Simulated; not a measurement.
## Ta2O5 (P2/m): the gap under strain at three levels

Aim: how the gap of Ta2O5 (P2/m) follows strain, by a semilocal functional, a hybrid and G0W0.

Main program and level: unnamed code; a semilocal functional, HSE06 and G0W0, plane waves, PAW.

## Step 1: The starting structure

It takes space group P2/m (No. 10, monoclinic). The conventional cell has a = 3.841 Å, b = 3.863 Å, c = 6.778 Å, α = 90.00°, β = 105.57°, γ = 90.00°. Ta has 6 O at 1.91 to 2.20 Å nearest. Nearest to O lie 2 Ta at 1.93 Å. Nearest to O lie 3 Ta at 1.98 to 2.20 Å. O has 2 Ta at 1.91 Å nearest. Farther neighbours and most contacts between anions are not listed.

The cell is the Materials Project's (PBE, PBE+U or r2SCAN) relaxed one; the positions were relaxed with LDA. Spin-orbit coupling is left out unless a step names it.

## Step 2: Unstrained: LDA

This step: DFT, LDA, plane waves, PAW; PAW set soft_1.

input.yaml

```yaml
crystal:
  lattice:
    - [3.8414080139, 0.0, 0.0]
    - [0.0, 3.86271575, 0.0]
    - [-1.8189421445, 0.0, 6.5289594201]
  atoms:
    - { symbol: Ta, position: [0.6486169001, 0.0, 0.7919423423] }
    - { symbol: Ta, position: [0.3513830999, 0.0, 0.2080576577] }
    - { symbol: O, position: [0.6602358819, 0.5, 0.7989628623] }
    - { symbol: O, position: [0.3397641181, 0.5, 0.2010371377] }
    - { symbol: O, position: [0.1894793452, 0.0, 0.8715181354] }
    - { symbol: O, position: [0.8105206548, 0.0, 0.1284818646] }
    - { symbol: O, position: [0.5, 0.0, 0.5] }
kpoints:
  mp_grid: { grid: [6, 6, 4] }
  band_path:
    path:
      - [0.0, 0.0, 0.0]
      - [0.0, 0.5, 0.0]
      - [0.0, 0.5, 0.5]
      - [0.0, 0.0, 0.5]
      - [-0.5, 0.0, 0.5]
      - [-0.5, 0.5, 0.5]
      - [-0.5, 0.5, 0.0]
      - [-0.5, 0.0, 0.0]
    npoints: 1
hamiltonian:
  xc: lda
  pseudopotentials: { kind: paw, paw: { folder: soft_1 }, xc_functional: pbe }
scf:
  occupations: { method: fermi_dirac, width: 0.02 }
  n_extra_bands: 6
output:
  eigenvalues: true
  write_density: true
  write_potential: true
  elf: true
  volumetric_format: npy
```

The run is started by

```sh
> dft run input.yaml --threads 3 --pin off --max-ram 92160MiB --backend cuda --events-out ev --progress --plain --runs-dir out --devices 1 --max-vram 13GiB
```

Numbers of over 12 decimals in the logs are rounded to 6 here.

Log:

```text
scf.n_extra_bands = 6 over 28 filled bands (N_el = 56.0): the run solves 34 bands
GPUs: using 1 of 1 available (devices: 1).
Engine: dft, x86_64-unknown-linux-gnu
Pseudopotentials: kind: paw
Pseudopotential: Ta, paw, valence charge 13, recommended cutoff 420 eV (normal), soft_1/Ta.paw
Pseudopotential: O, paw, valence charge 6, recommended cutoff 420 eV (normal), soft_1/O.paw
Functional definition: SPW92
  exchange = slater_x
  correlation = pw_c
device memory: the entry about to start is reckoned to put 2.6 GiB on a device that reports 36.0 GiB free (of which the cap on the GPU budget leaves the run 13.0 GiB)
GPU FFT provider: cuFFT
GPU libraries: cuBLAS 13.8.2, cuFFT 12.4.0, cuSOLVER 12.3.4
Crystal: 7 atoms, lattice volume = 96.878 Å³
Basis set: ecut = 420 eV, 1913 PW (Γ)
Bands: 34, of which v1, the nominal top of the filled ones, is band 28 counted from 1 (27 counted from 0)
Symmetry: 4 space group operations
Space group: P2/m (ITA 10), of the structure as read, at distance tolerance 4.6e-5 Å
k-points: 56 of 144
Non-local potential: Ta, projectors of the file, l = 0: 3, l = 1: 2, l = 2: 2, l = 3: 1
Non-local potential: O, projectors of the file, l = 0: 2, l = 1: 2, l = 2: 1
PAW form: soft (Blöchl's): semilocal exchange-correlation on the pseudo side does not see the compensation charge
PAW frozen core: Ta, regenerated for the run's functional, and the local potential with it (the file was generated under x = pbe(κ = 0.804, μ = 0.219515), c = pbe(β = 0.066725))
PAW frozen core: O, regenerated for the run's functional, and the local potential with it (the file was generated under x = pbe(κ = 0.804, μ = 0.219515), c = pbe(β = 0.066725))
PAW one-centre angular grid: Ta, 590 points (default); XC on 64 Gauss nodes
PAW one-centre angular grid: O, 110 points (default); XC on 64 Gauss nodes
Initial density: superposition of atomic densities (chi_scale 0.1, normalization cell, long waves kept (reshape's long-wave potential 0.02 eV rms))
Initial wavefunctions: pseudopotential atomic-orbital guess
GPU buffer pool allocated for 34992 grid points (all kernels)
GPU transforms: local potential and band sums: pruned to the plane-wave sphere, on 25×25×45
Functional: x = slater, c = lda
SCF iter   1: F=—  HF=-22151.346809 eV  |F-HF|=—  |Δ(HF+E_count)|=         —  Δρ=6.28e-2  dr2=3.40e0  ethr=3.10e-3  ⟨swp⟩=6.1  Hψ=7285  notcnv=0
preconditioner: auto → Resta (q_TF=auto, 2.490 Å⁻¹)  ε∞=5.4  [insulator: Δε(μ)=2.575 eV  Ē_g=11.312 eV  σ=0.020 eV  W_gap=1.00  n_scr=26 (ndim 8)  ℏωp=23.9 eV  f_vac=0.087  D(μ)=0.00/eV (n_scr^D=0)  ε∞_Penn≈5.4]
SCF iter   2: F=—  HF=-22150.722270 eV  |F-HF|=—  |Δ(HF+E_count)|=   6.25e-1  Δρ=3.34e-2  dr2=7.47e-1  ethr=3.10e-3  ⟨swp⟩=2.0  Hψ=3479  notcnv=0  defer=84
SCF iter   3: F=—  HF=-22150.565437 eV  |F-HF|=—  |Δ(HF+E_count)|=   1.57e-1  Δρ=1.49e-2  dr2=2.55e-1  ethr=1.33e-3  ⟨swp⟩=2.1  Hψ=2879  notcnv=0  defer=84
SCF iter   4: F=—  HF=-22150.499761 eV  |F-HF|=—  |Δ(HF+E_count)|=   6.57e-2  Δρ=4.01e-3  dr2=1.99e-2  ethr=4.56e-4  ⟨swp⟩=2.2  Hψ=3311  notcnv=0  defer=112
SCF iter   5: F=—  HF=-22150.500783 eV  |F-HF|=—  |Δ(HF+E_count)|=   1.02e-3  Δρ=3.37e-3  dr2=1.04e-2  ethr=3.56e-5  ⟨swp⟩=2.2  Hψ=3132  notcnv=0  defer=112
SCF iter   6: F=—  HF=-22150.499898 eV  |F-HF|=—  |Δ(HF+E_count)|=   8.85e-4  Δρ=6.44e-4  dr2=6.35e-4  ethr=1.86e-5  ⟨swp⟩=2.1  Hψ=3108  notcnv=0  defer=112
SCF iter   7: F=—  HF=-22150.500275 eV  |F-HF|=—  |Δ(HF+E_count)|=   3.77e-4  Δρ=1.41e-4  dr2=2.29e-5  ethr=1.13e-6  ⟨swp⟩=2.0  Hψ=2522  notcnv=0  defer=112
SCF iter   8: F=—  HF=-22150.500441 eV  |F-HF|=—  |Δ(HF+E_count)|=   1.66e-4  Δρ=1.05e-4  dr2=8.91e-6  ethr=4.09e-8  ⟨swp⟩=2.0  Hψ=2922  notcnv=0  defer=112
SCF iter   9: F=—  HF=-22150.500441 eV  |F-HF|=—  |Δ(HF+E_count)|=   2.79e-7  Δρ=4.16e-5  dr2=1.57e-6  ethr=1.59e-8  ⟨swp⟩=2.0  Hψ=2840  notcnv=0  defer=112
SCF iter  10: F=—  HF=-22150.500441 eV  |F-HF|=—  |Δ(HF+E_count)|=   3.14e-7  Δρ=1.08e-5  dr2=1.24e-7  ethr=2.80e-9  ⟨swp⟩=2.0  Hψ=2531  notcnv=0  defer=112
SCF iter  11: F=-22150.500442 eV  HF=-22150.500442 eV  |F-HF|=1.27e-9  |Δ(HF+E_count)|=   4.29e-8  Δρ=2.00e-6  dr2=5.66e-9  ethr=1.79e-10  ⟨swp⟩=7.8  Hψ=4508  notcnv=0
SCF 1 converged in 11 iterations: F = -22150.500442 eV  dr2 = 5.66e-9
[...]
device memory: the entry about to start is reckoned to put 1.2 GiB on a device that reports 35.7 GiB free (of which the cap on the GPU budget leaves the run 13.0 GiB)
NSCF: frozen V_eff on 8 k-points
SCF converged after 11 iterations
Free energy (F): -22150.500442 eV
Harris-Foulkes:  -22150.500442 eV  (|F-HF|=1.27e-9)
Internal energy: -22150.500442 eV  (E = F + TS)
E sigma→0 (E₀):  -22150.500442 eV
Fermi energy:    7.695924 eV
--- Per-component energies (eV) ---
  E_band       = -569.417630
  E_kinetic    = 1608.394431
  E_local      = -4427.898412  (includes V_loc(G=0)·N_el)
  E_nonlocal   = 264.521396
  E_hartree    = 1667.938349
  E_xc         = -982.091910
  E_vxc        = -911.774825  (∫ρ·V_xc dr)
  E_paw        = -16875.543746  (= ΣΔE_a)
  E_vpaw       = -438.540374  (= ΣTr[D̂ρ^β])
  E_aug_tail   = 0.004217  (compensation charges beyond the density's cutoff)
  E_ewald      = -3406.827367
  E_core_change = 1.002601  (= ΣΔE_core)
  E_smearing   = -0.000000  (= −TS)
  E_closure    = 0.000000  (closes the sum)
  Σ components = -22150.500442   (vs F -22150.500442, Δ=0.00e0)
--- Band table (eV; the first three rows and the last of 56) ---
  k-point 0: bands = [... 24 lower, 5.6832, 5.7985, 5.9978, 6.0117, 8.7935, 9.2009, 9.3633, 10.8890, ... 2 higher]
  k-point 1: bands = [... 24 lower, 5.6842, 5.6902, 5.9156, 5.9499, 8.7730, 9.2233, 9.3504, 10.8058, ... 2 higher]
  k-point 2: bands = [... 24 lower, 5.6876, 5.7340, 5.8276, 5.8280, 8.7542, 9.2445, 9.3399, 10.7171, ... 2 higher]
  k-point 55: bands = [... 24 lower, 4.6470, 5.9386, 6.5072, 6.6368, 9.7342, 11.5566, 12.1449, 12.7542, ... 2 higher]
```

The job ended after 8.3 s (1 × NVIDIA H100 80GB HBM3 (shared by 6 runs) with 3 threads of AMD EPYC 7R13 (Zen 3), shared host; peak memory 0.94 GiB; 11 s of CPU time).

In the SCF lines HF is the Harris–Foulkes energy and dr2 the Hartree energy of the density residual, in eV; the loop may stop once dr2 is under the threshold and the program's other checks hold. Hψ counts applications of the Hamiltonian.

This step gave:

| Property | Result |
| --- | --- |
| gap | 2.117 eV |
| valence top at | E |
| conduction bottom at | B |
| least direct gap | 2.782 eV |

The gap is indirect, with the least direct gap 0.66 eV higher.

## Step 3: Unstrained: G0W0

Now the one-shot GW correction: screening in the RPA, then the self-energy of the levels asked for. This step takes PAW set soft_1 files.

This step: G0W0 on LDA, plane waves, PAW; PAW set soft_1.

input.yaml, the sections that differ from step 2:

```yaml
kpoints:
  mp_grid: { grid: [4, 4, 2] }
scf:
  occupations: { method: fixed }
gw:
  n_empty_bands: 364
  ecut_chi: 140
  qp_bands: [v2, c2]
  qp_kpoints: band_edges
  screening: { model: contour_deformation }
# crystal, hamiltonian: as in step 2
# output: removed
```

Log:

```text
GPUs: using 1 of 1 available (devices: 1).
[...]
GPU FFT provider: cuFFT
GPU libraries: cuBLAS 13.8.2, cuFFT 12.4.0, cuSOLVER 12.3.4
Crystal: 7 atoms, lattice volume = 96.878 Å³
Basis set: ecut = 420 eV, 1913 PW (Γ)
Bands: 35, of which v1, the nominal top of the filled ones, is band 28 counted from 1 (27 counted from 0)
Symmetry: 4 space group operations
[...]
k-points: 18 of 32
[...]
GPU buffer pool allocated for 34992 grid points (all kernels)
[...]
SCF iter   1: F=—  HF=-22151.318626 eV  |F-HF|=—  |Δ(HF+E_count)|=         —  Δρ=6.32e-2  dr2=3.45e0  ethr=3.10e-3  ⟨swp⟩=3.7  Hψ=2228  notcnv=0  defer=65
[...]
SCF iter  10: F=-22150.460245 eV  HF=-22150.460245 eV  |F-HF|=9.17e-9  |Δ(HF+E_count)|=   1.31e-7  Δρ=6.59e-6  dr2=4.64e-8  ethr=1.79e-10  ⟨swp⟩=8.1  Hψ=2302  notcnv=0
SCF 1 converged in 10 iterations: F = -22150.460245 eV  dr2 = 4.64e-8
[...]
NSCF: frozen V_eff on 18 k-points
[...]
G₀W₀ screening: q 1/18
[... further progress lines ...]
[...]
SCF converged after 10 iterations
Free energy (F): -22150.460245 eV
[...]
Internal energy: -22150.460245 eV  (E = F + TS)
E sigma→0 (E₀):  -22150.460245 eV
Fermi energy:    6.646386 eV
[...]
--- Band table (eV; the first three rows and the last of 18) ---
  k-point 0: bands = [... 24 lower, 5.6922, 5.8096, 6.0069, 6.0219, 8.7860, 9.1928, 9.3548, 10.8834, ... 3 higher]
  k-point 1: bands = [... 24 lower, 5.6965, 5.7442, 5.8367, 5.8381, 8.7467, 9.2363, 9.3339, 10.7092, ... 3 higher]
  k-point 2: bands = [... 24 lower, 4.6939, 5.1456, 5.2422, 5.9892, 10.4110, 10.8178, 10.8949, 10.9955, ... 3 higher]
  k-point 17: bands = [... 24 lower, 4.6515, 5.9448, 6.5172, 6.6464, 9.7262, 11.5501, 12.1427, 12.7506, ... 3 higher]
--- G₀W₀: contour deformation, 7 samples at zero and on the imaginary axis and 1 off it, 32 q-points, 364 empty bands' worth ---
  eigenvalues of the whole cell's RPA ε∞ on this k-mesh (on a slab, of 1 + 4πα/V) = 4.7882, 4.9332, 7.5069; static W/v taken at q = 0 is 0.177397
  gw.qp_kpoints: band_edges: 13 of 18 stored k-points solved, in 1 pass; an edge of the gap read off the rows below is read off those points alone
    valence top: of the k-points left out ik 15 came nearest to being solved in a further pass, in band 27 (counted from 1, as in the quasiparticle table): it holds the edge there only if its correction is more favourable than any solved in that band by at least 0.570 eV; those differ by 0.112 eV
    conduction bottom: of the k-points left out ik 15 came nearest to being solved in a further pass, in band 29 (counted from 1, as in the quasiparticle table): it holds the edge there only if its correction is more favourable than any solved in that band by at least 0.940 eV; those differ by 0.127 eV
    ik  band        ε_KS         Σx   Σc(E_QP)       V_xc       Z   E_QP_lin       E_QP  E_QP is
     0    27      6.0069   -27.7155     4.5924   -22.6992  0.7416     5.5799     5.5829  root
     0    28      6.0219   -25.4851     4.3755   -20.7427  0.7232     5.6524     5.6549  root
     0    29      8.7860   -13.1517    -4.6031   -18.8326  0.7927     9.8800     9.8638  root
     0    30      9.1928   -13.3822    -4.8049   -19.3031  0.7881    10.3275    10.3086  root
     1    27      5.8367   -27.6780     4.5207   -22.7236  0.7438     5.3999     5.4031  root
     1    28      5.8381   -24.9674     4.3806   -20.1983  0.7193     5.4465     5.4496  root
     1    29      8.7467   -13.0959    -4.5859   -18.7546  0.7933     9.8353     9.8194  root
     1    30      9.2363   -13.4391    -4.8322   -19.3935  0.7874    10.3778    10.3585  root
[...]
17    27      6.5172   -26.1665     4.6683   -21.1465  0.7260     6.1633     6.1655  root
    17    28      6.6464   -26.3610     4.6708   -21.3493  0.7258     6.3035     6.3055  root
    17    29      9.7262   -13.5140    -5.0543   -19.7642  0.7787    10.9473    10.9221  root
    17    30     11.5501   -15.1116    -5.4871   -21.8686  0.7437    12.8582    12.8201  root
```

Wall time 25 s (1 × NVIDIA H100 80GB HBM3 (shared by 6 runs) with 3 threads); peak memory 1.6 GiB; 45 s of CPU time.

This step gave:

* bands summed: 392
* RPA ε∞ on this mesh (eigenvalues): 4.788, 4.933, 7.507
* plane waves in the screening matrix: 373
* q-points in the mesh: 32
* G0W0 gap on the mesh: 3.514 eV
* k of the valence top: -0.5, -0.5, -0.5
* k of the conduction bottom: 0, 0, -0.5
* starting gap on the mesh: 2.100 eV
* Z at the valence top: 0.7258
* Z at the conduction bottom: 0.7933
* least direct G0W0 gap on the computed points: 4.209 eV

The gap on the mesh goes from 2.10 eV to 3.51 eV, a correction of +1.41 eV. Between the two edge states, bare exchange in place of the xc potential would open the gap by 10.67 eV, and correlation takes back 9.26 eV.

## Step 4: Unstrained: HSE06

The screened hybrid is the usual rung above semilocal functionals: a quarter of exact exchange, cut off beyond a few ångström.

This step: DFT, HSE06, plane waves, PAW; PAW set soft_1.

input.yaml, as its differences from that of step 3:

```diff
@@ -15,12 +15,24 @@
   mp_grid: { grid: [4, 4, 2] }
+  band_path:
+    path:
+      - [0.0, 0.0, 0.0]
+      - [0.0, 0.5, 0.0]
+      - [0.0, 0.5, 0.5]
+      - [0.0, 0.0, 0.5]
+      - [-0.5, 0.0, 0.5]
+      - [-0.5, 0.5, 0.5]
+      - [-0.5, 0.5, 0.0]
+      - [-0.5, 0.0, 0.0]
+    npoints: 1
 hamiltonian:
-  xc: lda
-  pseudopotentials: { kind: paw, paw: { folder: soft_1 }, xc_functional: pbe }
+  xc: hse06
+  pseudopotentials: { kind: paw, paw: { folder: soft_1 } }
 scf:
   occupations: { method: fixed }
-gw:
-  n_empty_bands: 364
-  ecut_chi: 140
-  qp_bands: [v2, c2]
-  qp_kpoints: band_edges
-  screening: { model: contour_deformation }
+  n_extra_bands: 6
+output:
+  eigenvalues: true
+  write_density: true
+  write_potential: true
+  elf: true
+  volumetric_format: npy
```

Log:

```text
[...]
GPUs: using 1 of 1 available (devices: 1).
[...]
davidson cushion auto → on  (no smearing: the cushion is to keep the highest requested band from converging to the state above it; pin scf.eigensolver.cushion to override)
[...]
GPU FFT provider: cuFFT
GPU libraries: cuBLAS 13.8.2, cuFFT 12.4.0, cuSOLVER 12.3.4
Crystal: 7 atoms, lattice volume = 96.878 Å³
Basis set: ecut = 420 eV, 1913 PW (Γ)
Bands: 34, of which v1, the nominal top of the filled ones, is band 28 counted from 1 (27 counted from 0)
Symmetry: 4 space group operations
[...]
k-points: 18 of 32
[...]
GPU buffer pool allocated for 34992 grid points (all kernels)
[...]
SCF iter   1: F=—  HF=-22712.129291 eV  |F-HF|=—  |Δ(HF+E_count)|=         —  Δρ=7.64e-2  dr2=5.38e0  ethr=1.00e-1  ⟨swp⟩=3.7  Hψ=1922  notcnv=0
[...]
SCF iter   6: F=-22711.190745 eV  HF=-22711.190719 eV  |F-HF|=2.53e-5  |Δ(HF+E_count)|=   8.91e-4  Δρ=6.78e-4  dr2=1.88e-4  ethr=5.45e-6  ⟨swp⟩=3.0  Hψ=1479  notcnv=0
SCF 1 stopped early in 6 iterations: F = -22711.190745 eV  dr2 = 1.88e-4
[...]
GPU FFT provider: cuFFT
GPU libraries: cuBLAS 13.8.2, cuFFT 12.4.0, cuSOLVER 12.3.4
[...]
GPU buffer pool allocated for 34992 grid points (all kernels)
[...]
Exchange kernel: α = 0.2500, screened, ω = 0.2079 Å⁻¹, Wigner–Seitz truncation, v(0) = 1023.6306 eV·Å³, q-mesh 4×4×2, nearest image of the exchange supercell L = 13.56 Å, pair-density grid 20×20×32, without the augmentation charges, whose exchange is taken in its separable form by FFT convolution over the k-point mesh (sized by the pseudopotential files, 25×25×45 at the most), smooth part of the exact exchange by density-matrix convolution in up to 1.92 GiB of GPU memory as planned if the GPU has room (build and FFT work areas not counted)
Frozen-core exchange: fock
SCF iter   1: F=—  HF=-22711.356804 eV  |F-HF|=—  |Δ(HF+E_count)|=         —  Δρ=1.35e-2  dr2=2.76e-1  ethr=3.37e-6  ⟨swp⟩=6.6  Hψ=3028  notcnv=0
[...]
SCF iter   7: F=-22711.295144 eV  HF=-22711.295152 eV  |F-HF|=7.75e-6  |Δ(HF+E_count)|=   9.77e-5  Δρ=8.73e-5  dr2=1.88e-5  ethr=6.49e-7  ⟨swp⟩=3.0  Hψ=1488  notcnv=0
SCF 2 stopped early in 7 iterations: F = -22711.295144 eV  dr2 = 1.88e-5
[...]
hybrid outer 1: dexx = +3.140e-2 eV, tail = 9.25e-5 eV
GPU FFT provider: cuFFT
GPU libraries: cuBLAS 13.8.2, cuFFT 12.4.0, cuSOLVER 12.3.4
GPU buffer pool allocated for 34992 grid points (all kernels)
[...]
Frozen-core exchange: fock
SCF iter   1: F=—  HF=-22711.294995 eV  |F-HF|=—  |Δ(HF+E_count)|=         —  Δρ=2.04e-4  dr2=3.62e-5  ethr=8.26e-7  ⟨swp⟩=3.0  Hψ=1406  notcnv=0
[...]
SCF iter   4: F=-22711.294987 eV  HF=-22711.294987 eV  |F-HF|=3.70e-9  |Δ(HF+E_count)|=   2.94e-8  Δρ=2.50e-6  dr2=1.06e-8  ethr=1.70e-10  ⟨swp⟩=3.0  Hψ=1554  notcnv=0
SCF 3 converged in 4 iterations: F = -22711.294987 eV  dr2 = 1.06e-8
hybrid outer 2: dexx = +1.626e-6 eV, tail = 4.26e-8 eV, Δε = 5.24e-3 eV (about 1.38e-4 eV left of the loop's levels)
the search or the solves at the SCF's close seem to have found levels that the self-consistency loop had missed (the run counts 3). By its estimate they hold under 1e-12 electrons; where the run keeps them, the occupations were computed again with them
[...]
hybrid SCF converged: 2 outer / 11 inner (+6 warm-up), last move |dexx| = 1.63e-6 eV, tail = 4.26e-8 eV
Stability not checked: this state was not tested for a lower state beside it, because the functional holds exact exchange (a hybrid, or Hartree-Fock), whose exchange loop this test does not read (fock_operator; see scf.lower_state_search)
Free energy (F): -22711.294987 eV
Frozen-core exchange: fock
[...]
Internal energy: -22711.294987 eV  (E = F + TS)
E sigma→0 (E₀):  -22711.294987 eV
Fermi energy:    5.945530 eV
[...]
--- Band table (eV; the first three rows and the last of 18) ---
  k-point 0: bands = [... 24 lower, 4.8888, 5.1378, 5.2388, 5.3740, 9.6427, 10.0803, 10.2475, 11.8690, ... 2 higher]
  k-point 1: bands = [... 24 lower, 4.9013, 5.0687, 5.0770, 5.1849, 9.6010, 10.1276, 10.1605, 11.7517, ... 2 higher]
  k-point 2: bands = [... 24 lower, 3.9200, 4.4507, 4.5090, 5.2803, 11.3396, 11.7699, 11.8518, 12.0033, ... 2 higher]
  k-point 17: bands = [... 24 lower, 3.8722, 5.2369, 5.8072, 5.9455, 10.6897, 12.6455, 13.2229, 13.9134, ... 2 higher]
```

Wall time 24 s (1 × NVIDIA H100 80GB HBM3 (shared by 6 runs) with 3 threads); peak memory 1.2 GiB.

This step gave:

```yaml
gap: 3.655 eV
valence_top_at: E
conduction_bottom_at: B
least_direct_gap: 4.269 eV
exact_exchange_fraction: 0.25
```

The gap stands +1.54 eV against LDA.

(Continued in part 2 of 3.)

[Paths, hosts, dates, memory and timing lines, banners, echoed tables and standing remarks are left out of the program output.]

[Logs are printed without paths, hosts, clocks, repeated set-up lines and the standing remarks that a program may print on its own settings, such as how far it seeks lower states.]

[Runs of the session that timed out or met a known fault of the program may be left out.]

[Cells called generated may have been cut or substituted from an entry of the Crystallography Open Database or the Materials Project.]

[Hosts, paths, dates, database ids (printed as entryN), source tags and the programs' standing remarks are cut or masked in the printed files.]
